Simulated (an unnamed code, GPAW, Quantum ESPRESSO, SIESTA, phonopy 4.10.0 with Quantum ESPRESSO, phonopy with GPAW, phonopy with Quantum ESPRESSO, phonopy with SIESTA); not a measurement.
# KSrCl3 (Pm-3m): frozen phonons in the unit cell

Is this structure of KSrCl3 (Pm-3m) stable at the zone centre, and do the programs agree?

Main program and level: Quantum ESPRESSO 7.5; DFT LDA, plane waves, GBRV ultrasoft pseudopotentials (first level).

The structure was built from a prototype and need not be the compound's stable phase.

## Step 1: The starting structure

The structure is cubic, space group Pm-3m (No. 221). Conventional cell: a = 5.860 Å, b = 5.860 Å, c = 5.860 Å, α = 90.00°, β = 90.00°, γ = 90.00°. Nearest to K lie 12 Cl at 4.14 Å. Nearest to Sr lie 6 Cl at 2.93 Å. Nearest to Cl lie 2 Sr at 2.93 Å. Farther neighbours and most contacts between anions are not listed.

## Step 2: A probe with smearing

A cheap run with smearing and empty bands tells whether the crystal has a gap, which sets the smearing width and the k meshes later on.

This step: DFT LDA, scalar-relativistic, plane waves, PAW; PAW set soft_1 (unnamed code).

File input.yaml:

```yaml
crystal:
  lattice:
    - [5.8604, 0.0, 0.0]
    - [0.0, 5.8604, 0.0]
    - [0.0, 0.0, 5.8604]
  atoms:
    - { symbol: K, position: [0.0, 0.0, 0.0] }
    - { symbol: Sr, position: [0.5, 0.5, 0.5] }
    - { symbol: Cl, position: [0.5, 0.5, 0.0] }
    - { symbol: Cl, position: [0.5, 0.0, 0.5] }
    - { symbol: Cl, position: [0.0, 0.5, 0.5] }
kpoints:
  mp_grid: { grid: [4, 4, 4] }
hamiltonian:
  xc: lda
  pseudopotentials: { kind: paw, paw: { folder: soft_1 }, xc_functional: pbe }
scf:
  occupations: { method: gaussian, width: 0.1 }
output:
  forces: true
  stress: true
  eigenvalues: true
```

Command:

```sh
$ dft run input.yaml --threads 4 --pin off --max-ram 9216MiB --backend cpu --events-out ev --progress --plain --runs-dir out
```

Numbers of over 12 decimals in the logs are rounded to 6 here.

The program printed:

```text
Engine: dft, aarch64-unknown-linux-gnu
Pseudopotentials: kind: paw
Pseudopotential: K, paw, valence charge 9, recommended cutoff 420 eV (normal), soft_1/K.paw
Pseudopotential: Sr, paw, valence charge 10, recommended cutoff 420 eV (normal), soft_1/Sr.paw
Pseudopotential: Cl, paw, valence charge 7, recommended cutoff 420 eV (normal), soft_1/Cl.paw
Functional definition: SPW92
  exchange = slater_x
  correlation = pw_c
Crystal: 5 atoms, lattice volume = 201.271 Å³
Basis set: ecut = 420 eV, 3887 PW (Γ)
Bands: 25, of which v1, the nominal top of the filled ones, is band 20 counted from 1 (19 counted from 0)
Symmetry: 48 space group operations
Space group: Pm-3m (ITA 221), of the structure as read, at distance tolerance 5.9e-5 Å
k-points: 10 of 64
Non-local potential: K, projectors of the file, l = 0: 3, l = 1: 2, l = 2: 2
Non-local potential: Sr, projectors of the file, l = 0: 3, l = 1: 2, l = 2: 2
[...]
Σ components = -8083.150283   (vs F -8083.150283, Δ=0.00e0)
--- Forces (eV/Å), atoms counted from 1 ---
  atom   1  K     -0.00000000     0.00000000     0.00000000
  atom   2  Sr     0.00000000     0.00000000     0.00000000
  atom   3  Cl     0.00000000    -0.00000000    -0.00000000
  atom   4  Cl    -0.00000000    -0.00000000     0.00000000
  atom   5  Cl     0.00000000     0.00000000     0.00000000
  max |Σ_I F_I| component: 9.53e-30 eV/Å
--- Stress (GPa, compression-positive) ---
       -3.304149      -0.000000       0.000000
       -0.000000      -3.304149       0.000000
        0.000000       0.000000      -3.304149
  P = ⅓ Tr σ = -3.3041 GPa (-33.041 kbar)
--- Band table (eV; the first three rows and the last of 10) ---
  k-point 0: bands = [... 16 lower, -0.6191, -0.5159, -0.5159, -0.5159, 3.6423, 5.4981, 5.4981, 5.4981]
  k-point 1: bands = [... 16 lower, -0.7078, -0.6589, -0.5462, -0.5462, 4.1454, 5.5869, 5.8972, 5.8972]
  k-point 2: bands = [... 16 lower, -0.8415, -0.6977, -0.5567, -0.5567, 5.1398, 5.3595, 5.6903, 6.4230]
  k-point 9: bands = [... 16 lower, -1.3964, -0.2737, -0.2737, -0.2737, 5.2943, 6.5192, 6.5192, 6.5192]
[key lines of the parts left out:]
SCF converged after 8 iterations
Free energy (F): -8083.150283 eV
Fermi energy:    1.686378 eV
```

Elapsed: 2 s, on 4 threads of Arm Neoverse V1, shared host; peak memory 0.41 GiB.

Numbers from this step:

| Property | Result |
| --- | --- |
| pressure | -3.304 GPa |
| gap on the k-mesh | 3.916 eV |
| volume per atom | 40.25 Å³ |

A gap of 3.9 eV opens on this mesh, so the crystal is taken as an insulator; the start stands at -3.3 GPa.

## Step 3: The level's own cell, Quantum ESPRESSO LDA

A level has its own equilibrium cell, which is sought here; levels that aren't relaxed below take the first one's cell. Plane waves with GBRV ultrasoft potentials: the basis doesn't move with the atoms and converges with the cutoff.

This step: DFT LDA, plane waves, GBRV ultrasoft pseudopotentials (Quantum ESPRESSO 7.5).

File relax.py:

```python
import os
import numpy as np
from ase.io import read, write
from ase.calculators.espresso import Espresso, EspressoProfile
from ase.constraints import FixSymmetry
from ase.optimize import BFGS
from ase.filters import FrechetCellFilter

def calculator(label):
    return Espresso(profile=EspressoProfile(command='mpirun -n 4 pw.x -nk 4', pseudo_dir=os.path.abspath('pseudo')), directory=label,
                    pseudopotentials={'K': 'K.upf', 'Sr': 'Sr.upf', 'Cl': 'Cl.upf'}, kpts=(4, 4, 4),
                    input_data=dict(ecutwfc=54.0, ecutrho=324.0, occupations='smearing', smearing='gaussian', degauss=0.002, conv_thr=1e-10,
                                    mixing_beta=0.7, electron_maxstep=200, tprnfor=True, tstress=True, disk_io='none'))

atoms = read('POSCAR')
atoms.set_constraint(FixSymmetry(atoms, symprec=1e-3))
atoms.calc = calculator('relax')
opt = BFGS(FrechetCellFilter(atoms), trajectory='relax.traj')
if not opt.run(fmax=0.002, steps=80):
    raise RuntimeError('relaxation not converged')
print('cell', atoms.cell.cellpar().round(4), 'volume per atom', round(atoms.get_volume() / len(atoms), 4))
```

File POSCAR:

```
K  Sr Cl
 1.0000000000000000
     5.8604000000000003    0.0000000000000000    0.0000000000000000
     0.0000000000000000    5.8604000000000003    0.0000000000000000
     0.0000000000000000    0.0000000000000000    5.8604000000000003
 K   Sr  Cl 
   1   1   3
Direct
  0.0000000000000000  0.0000000000000000  0.0000000000000000
  0.5000000000000000  0.5000000000000000  0.5000000000000000
  0.5000000000000000  0.5000000000000000  0.0000000000000000
  0.5000000000000000  0.0000000000000000  0.5000000000000000
  0.0000000000000000  0.5000000000000000  0.5000000000000000
```

Command:

```sh
$ python relax.py
```

The program printed:

```text
[clock times left out]
Step          Energy          fmax
BFGS:    0    -3099.356716        0.836288
BFGS:    1    -3099.386173        0.813912
BFGS:    2    -3099.742840        0.358497
BFGS:    3    -3099.800698        0.124817
BFGS:    4    -3099.808107        0.011925
BFGS:    5    -3099.808153        0.000394
cell [ 5.4836  5.4836  5.4836 90.     90.     90.    ] volume per atom 32.9784
```

Step by step:

```csv
step,energy less that of the first step (eV),volume (Å³)
1,0.0000,201.27
2,-0.0295,199.83
3,-0.3861,177.24
4,-0.4440,161.26
5,-0.4514,165.24
6,-0.4514,164.89
```

```csv
"conventional cell, symmetrised",before,after,change
a (Å),5.860,5.484,-6.4 %
b (Å),5.860,5.484,-6.4 %
c (Å),5.860,5.484,-6.4 %
volume (Å³/atom),40.25,32.98,-18.1 %
```

The relaxed structure:

```cif
data_structure
_symmetry_space_group_name_H-M 'P 1'
_symmetry_Int_Tables_number 1
_cell_length_a 5.4836
_cell_length_b 5.4836
_cell_length_c 5.4836
_cell_angle_alpha 90.000
_cell_angle_beta 90.000
_cell_angle_gamma 90.000
_cell_volume 164.89
loop_
_atom_site_label
_atom_site_type_symbol
_atom_site_fract_x
_atom_site_fract_y
_atom_site_fract_z
_atom_site_occupancy
K1 K 0.00000 0.00000 0.00000 1
Sr2 Sr 0.50000 0.50000 0.50000 1
Cl3 Cl 0.50000 0.50000 0.00000 1
Cl4 Cl 0.50000 0.00000 0.50000 1
Cl5 Cl 0.00000 0.50000 0.50000 1
```

Worked out from the results:

- volume per atom: 32.98 Å³

The cutoff is raised for this step, since the stress converges more slowly than the forces and a low one would shrink the cell.

## Step 4: Displaced cells, Quantum ESPRESSO LDA (own cell)

At the zone centre all cells move alike, so single atoms of the unit cell are moved, by 0.03 Å along the few directions that symmetry leaves unlike.

File forces.py:

```python
import os
import numpy as np
from ase.io import read, write
from ase.calculators.espresso import Espresso, EspressoProfile
from glob import glob

def calculator(label):
    return Espresso(profile=EspressoProfile(command='mpirun -n 4 pw.x -nk 4', pseudo_dir=os.path.abspath('pseudo')), directory=label,
                    pseudopotentials={'K': 'K.upf', 'Sr': 'Sr.upf', 'Cl': 'Cl.upf'}, kpts=(4, 4, 4),
                    input_data=dict(ecutwfc=40.0, ecutrho=240.0, occupations='smearing', smearing='gaussian', degauss=0.002, conv_thr=1e-10,
                                    mixing_beta=0.7, electron_maxstep=200, tprnfor=True, tstress=False, disk_io='none'))

forces = []
for name in sorted(glob('POSCAR-*')):
    atoms = read(name, format='vasp')
    atoms.calc = calculator(name.replace('POSCAR', 'disp'))
    forces.append(atoms.get_forces())
    print(name, 'energy', round(atoms.get_potential_energy(), 6), 'eV  largest force', round(float(abs(forces[-1]).max()), 5), 'eV/A', flush=True)
np.save('forces.npy', np.array(forces))
```

File POSCAR:

```
K  Sr Cl
 1.0000000000000000
     5.4836095999999968    0.0000000000000000    0.0000000000000000
     0.0000000000000000    5.4836095999999968    0.0000000000000000
     0.0000000000000000    0.0000000000000000    5.4836095999999968
 K   Sr  Cl 
   1   1   3
Direct
  0.0000000000000000  0.0000000000000000  0.0000000000000000
  0.5000000000000000  0.5000000000000000  0.5000000000000000
  0.5000000000000000  0.5000000000000000  0.0000000000000000
  0.5000000000000000  0.0000000000000000  0.5000000000000000
  0.0000000000000000  0.5000000000000000  0.5000000000000000
```

File displace.py:

```python
import phonopy
from phonopy.interface.calculator import read_crystal_structure, write_supercells_with_displacements

cell, info = read_crystal_structure('POSCAR', interface_mode='vasp')
ph = phonopy.Phonopy(cell, supercell_matrix=[1, 1, 1], primitive_matrix='P')
ph.generate_displacements(distance=0.03)
write_supercells_with_displacements('vasp', ph.supercell, ph.supercells_with_displacements)
ph.save('phonopy_disp.yaml')
print(len(ph.supercells_with_displacements), 'displaced supercells of', len(ph.supercell), 'atoms')
```

Command:

```sh
$ python displace.py
$ python forces.py
```

The program printed:

```text
POSCAR-001 energy -3099.772675 eV  largest force 0.0115 eV/A
POSCAR-002 energy -3099.769528 eV  largest force 0.19585 eV/A
POSCAR-003 energy -3099.77083 eV  largest force 0.16242 eV/A
```

The largest force components lie between 0.011 and 0.20 eV/Å. The forces are taken at 40 Ry, well under the cutoff of the relaxation, so they carry a larger basis error.

## Step 5: From forces to phonons, Quantum ESPRESSO LDA (own cell)

Forces over shifts give the constants, symmetry fills in the rest, and the drift of the forces is removed so that the acoustic modes vanish at Γ.

File phonons.py:

```python
import numpy as np
import phonopy

ph = phonopy.load('phonopy_disp.yaml', produce_fc=False, is_nac=False)
f = np.load('forces.npy')
ph.forces = f - f.mean(axis=1, keepdims=True)
ph.produce_force_constants()
ph.symmetrize_force_constants()
ph.run_qpoints([[0, 0, 0]])
print('THz', np.round(ph.qpoints.frequencies[0], 3))
ph.set_irreps([0, 0, 0], degeneracy_tolerance=0.05)
ph.show_irreps()
```

Command:

```sh
$ python phonons.py
```

The program printed:

```text
THz [-2.24  -2.24  -2.24  -1.449 -1.449 -1.449 -0.    -0.    -0.     2.087
  2.087  2.087  8.32   8.32   8.32 ]

-------------------------------
  Irreducible representations
-------------------------------
q-point: [0. 0. 0.]
Point group: m-3m
Point group at q-point: m-3m

Original rotation matrices:

     1         2         3         4         5         6
 --------  --------  --------  --------  --------  --------
  1  0  0  -1  0  0   0 -1  0   0  1  0  -1  0  0   1  0  0
  0  1  0   0 -1  0   1  0  0  -1  0  0   0 -1  0   0  1  0
  0  0  1   0  0 -1   0  0  1   0  0 -1   0  0  1   0  0 -1

     7         8         9        10        11        12
 --------  --------  --------  --------  --------  --------
  0  1  0   0 -1  0   1  0  0  -1  0  0   0 -1  0   0  1  0
 -1  0  0   1  0  0   0 -1  0   0  1  0  -1  0  0   1  0  0
  0  0  1   0  0 -1   0  0 -1   0  0  1   0  0 -1   0  0  1

    13        14        15        16        17        18
 --------  --------  --------  --------  --------  --------
 -1  0  0   1  0  0   0  1  0   0 -1  0   0  0  1   0  0 -1
  0  1  0   0 -1  0   1  0  0  -1  0  0   1  0  0  -1  0  0
  0  0 -1   0  0  1   0  0 -1   0  0  1   0  1  0   0 -1  0

    19        20        21        22        23        24
 --------  --------  --------  --------  --------  --------
  0  0  1   0  0 -1   0  0  1   0  0 -1   0  0  1   0  0 -1
  0 -1  0   0  1  0  -1  0  0   1  0  0   0  1  0   0 -1  0
  1  0  0  -1  0  0   0 -1  0   0  1  0  -1  0  0   1  0  0

    25        26        27        28        29        30
 --------  --------  --------  --------  --------  --------
  0  0 -1   0  0  1   0  0 -1   0  0  1   0  0 -1   0  0  1
  1  0  0  -1  0  0   0 -1  0   0  1  0  -1  0  0   1  0  0
  0 -1  0   0  1  0  -1  0  0   1  0  0   0  1  0   0 -1  0

    31        32        33        34        35        36
 --------  --------  --------  --------  --------  --------
  0  0 -1   0  0  1   0  1  0   0 -1  0   1  0  0  -1  0  0
[...]
37        38        39        40        41        42
 --------  --------  --------  --------  --------  --------
[...]
43        44        45        46        47        48
 --------  --------  --------  --------  --------  --------
[...]
Transformation matrix:

 1.000  0.000  0.000
 0.000  1.000  0.000
 0.000  0.000  1.000

Rotation matrices after transformation matrix:

     E         i        C4        S4       C4^2       sgh
 --------  --------  --------  --------  --------  --------
[...]
C4        S4       C4^2       sgh       C2        sgd
 --------  --------  --------  --------  --------  --------
[...]
C4^2       sgh       C2        sgd       C3        S6
 --------  --------  --------  --------  --------  --------
[...]
C2        sgd       C3        S6        C4        S4
 --------  --------  --------  --------  --------  --------
[...]
C3        S6        C2        sgd       C3        S6
 --------  --------  --------  --------  --------  --------
[...]
C4        S4        C3        S6        C4        S4
 --------  --------  --------  --------  --------  --------
[...]
0  1  0   0 -1  0   0  0  1   0  0 -1   0  0  1   0  0 -1
  1  0  0  -1  0  0   1  0  0  -1  0  0   0 -1  0   0  1  0

    C3        S6        C2        sgd       C3        S6
 --------  --------  --------  --------  --------  --------
  0 -1  0   0  1  0  -1  0  0   1  0  0   0 -1  0   0  1  0
  0  0  1   0  0 -1   0  0  1   0  0 -1   0  0 -1   0  0  1
 -1  0  0   1  0  0   0  1  0   0 -1  0   1  0  0  -1  0  0

    C2        sgd       C3        S6        C4        S4
 --------  --------  --------  --------  --------  --------
 -1  0  0   1  0  0   0  1  0   0 -1  0   1  0  0  -1  0  0
  0  0 -1   0  0  1   0  0 -1   0  0  1   0  0 -1   0  0  1
  0 -1  0   0  1  0  -1  0  0   1  0  0   0  1  0   0 -1  0

Character table:

  1 (  -2.240): T1u
    ( 3,   0.0) ( 3, 180.0) ( 1,   0.0) ( 1, 180.0) ( 1, 180.0) ( 1,   0.0)
    ( 1,   0.0) ( 1, 180.0) ( 1, 180.0) ( 1,   0.0) ( 1, 180.0) ( 1,   0.0)
    ( 1, 180.0) ( 1,   0.0) ( 1, 180.0) ( 1,   0.0) ( 0,   0.0) ( 0,   0.0)
    ( 1, 180.0) ( 1,   0.0) ( 0,   0.0) ( 0,   0.0) ( 1,   0.0) ( 1, 180.0)
    ( 0,   0.0) ( 0,   0.0) ( 1, 180.0) ( 1,   0.0) ( 0,   0.0) ( 0,   0.0)
    ( 1,   0.0) ( 1, 180.0) ( 0,   0.0) ( 0,   0.0) ( 1,   0.0) ( 1, 180.0)
    ( 0,   0.0) ( 0,   0.0) ( 1, 180.0) ( 1,   0.0) ( 0,   0.0) ( 0,   0.0)
    ( 1, 180.0) ( 1,   0.0) ( 0,   0.0) ( 0,   0.0) ( 1,   0.0) ( 1, 180.0)

  4 (  -1.449): T2u
    ( 3,   0.0) ( 3, 180.0) ( 1, 180.0) ( 1,   0.0) ( 1, 180.0) ( 1,   0.0)
    ( 1, 180.0) ( 1,   0.0) ( 1, 180.0) ( 1,   0.0) ( 1,   0.0) ( 1, 180.0)
    ( 1, 180.0) ( 1,   0.0) ( 1,   0.0) ( 1, 180.0) ( 0,   0.0) ( 0,   0.0)
    ( 1,   0.0) ( 1, 180.0) ( 0,   0.0) ( 0,   0.0) ( 1, 180.0) ( 1,   0.0)
    ( 0,   0.0) ( 0,   0.0) ( 1,   0.0) ( 1, 180.0) ( 0,   0.0) ( 0,   0.0)
    ( 1, 180.0) ( 1,   0.0) ( 0,   0.0) ( 0,   0.0) ( 1, 180.0) ( 1,   0.0)
    ( 0,   0.0) ( 0,   0.0) ( 1,   0.0) ( 1, 180.0) ( 0,   0.0) ( 0,   0.0)
    ( 1,   0.0) ( 1, 180.0) ( 0,   0.0) ( 0,   0.0) ( 1, 180.0) ( 1,   0.0)

  7 (   0.000): T1u
[...]
10 (   2.087): T1u
[...]
13 (   8.320): T1u
    ( 3,   0.0) ( 3, 180.0) ( 1,   0.0) ( 1, 180.0) ( 1, 180.0) ( 1,   0.0)
    ( 1,   0.0) ( 1, 180.0) ( 1, 180.0) ( 1,   0.0) ( 1, 180.0) ( 1,   0.0)
    ( 1, 180.0) ( 1,   0.0) ( 1, 180.0) ( 1,   0.0) ( 0,   0.0) ( 0,   0.0)
    ( 1, 180.0) ( 1,   0.0) ( 0,   0.0) ( 0,   0.0) ( 1,   0.0) ( 1, 180.0)
    ( 0,   0.0) ( 0,   0.0) ( 1, 180.0) ( 1,   0.0) ( 0,   0.0) ( 0,   0.0)
    ( 1,   0.0) ( 1, 180.0) ( 0,   0.0) ( 0,   0.0) ( 1,   0.0) ( 1, 180.0)
    ( 0,   0.0) ( 0,   0.0) ( 1, 180.0) ( 1,   0.0) ( 0,   0.0) ( 0,   0.0)
    ( 1, 180.0) ( 1,   0.0) ( 0,   0.0) ( 0,   0.0) ( 1,   0.0) ( 1, 180.0)
```

Worked out from the results:

```
highest optical zone-centre mode (no LO-TO term) : 277.5 cm⁻¹
lowest optical zone-centre mode                  : -74.73 cm⁻¹
```

No LO-TO term; unit eigenvectors of the mass-weighted matrix. The modes at Γ (shares of kinetic energy by element, %) (negative means imaginary):

```
mode  frequency (cm⁻¹)  symmetry  K %  Sr %  Cl %
   1             -74.7       T1u   64     0    36
   2             -74.7       T1u   64     0    36
   3             -74.7       T1u   64     0    36
   4             -48.4       T2u    0     0   100
   5             -48.4       T2u    0     0   100
   6             -48.4       T2u    0     0   100
   7               0.0       T1u   17    38    46
   8               0.0       T1u   17    38    46
   9               0.0       T1u   17    38    46
  10              69.6       T1u   19    39    43
  11              69.6       T1u   19    39    43
  12              69.6       T1u   19    39    43
  13             277.5       T1u    0    24    76
  14             277.5       T1u    0    24    76
  15             277.5       T1u    0    24    76
```

Displacements in mode 1 (-74.7 cm⁻¹), the largest set to 1:
```
K1  -0.33  0.15  1.00
Sr2  0.00  0.00  0.02
Cl3  0.18 -0.08 -0.03
Cl4  0.18 -0.01 -0.55
Cl5  0.01 -0.08 -0.55
```

Displacements in mode 5 (-48.4 cm⁻¹), the largest set to 1:
```
K1   0.00  0.00  0.00
Sr2  0.00  0.00  0.00
Cl3  1.00 -0.08  0.00
Cl4 -1.00  0.00  0.31
Cl5  0.00  0.08 -0.31
```

The lowest optical mode at Γ is imaginary, 75i cm⁻¹.

## Step 6: Forces on displaced atoms, GPAW LDA

Plane waves don't move with the atoms and converge with the cutoff; the PAW setups add fixed atomic parts.

This step: DFT LDA, scalar-relativistic, plane waves, GPAW PAW setups (GPAW 26.7.0).

File forces.py:

```python
import os
import numpy as np
from ase.io import read, write
from gpaw import GPAW, PW, FermiDirac
from glob import glob
from ase.parallel import parprint, world

def calculator(label):
    return GPAW(mode=PW(500), xc='LDA', kpts={'size': (4, 4, 4), 'gamma': True}, occupations=FermiDirac(0.01),
                convergence={'forces': 1e-4, 'density': 1e-7}, maxiter=200, txt=label + '.txt')

forces = []
for name in sorted(glob('POSCAR-*')):
    atoms = read(name, format='vasp')
    atoms.calc = calculator(name.replace('POSCAR', 'disp'))
    forces.append(atoms.get_forces())
    parprint(name, 'energy', round(atoms.get_potential_energy(), 6), 'eV  largest force', round(float(abs(forces[-1]).max()), 5), 'eV/A', flush=True)
if world.rank == 0:
    np.save('forces.npy', np.array(forces))
```

POSCAR is that of step 4.

displace.py is that of step 4.

Command:

```sh
$ python displace.py
$ mpirun -n 4 gpaw python forces.py
```

The program printed:

```text
POSCAR-001 energy -20.889176 eV  largest force 0.01156 eV/A
POSCAR-002 energy -20.885986 eV  largest force 0.20223 eV/A
POSCAR-003 energy -20.887277 eV  largest force 0.16661 eV/A
```

Numbers from this step:

```
net force left over, by displaced cell : 0, 1.00e-5, 2.00e-5 eV/Å
```

The largest force components lie between 0.012 and 0.20 eV/Å.

[end of part 1 of 2]

[Host names and launcher messages were left out of these logs when they were recorded.]

[Logs are printed without paths, hosts, clocks, repeated set-up lines and the standing remarks that a program may print on its own settings, such as how far it seeks lower states.]

[Hosts, paths, dates, database ids (printed as entryN), source tags and the programs' standing remarks are cut or masked in the printed files.]
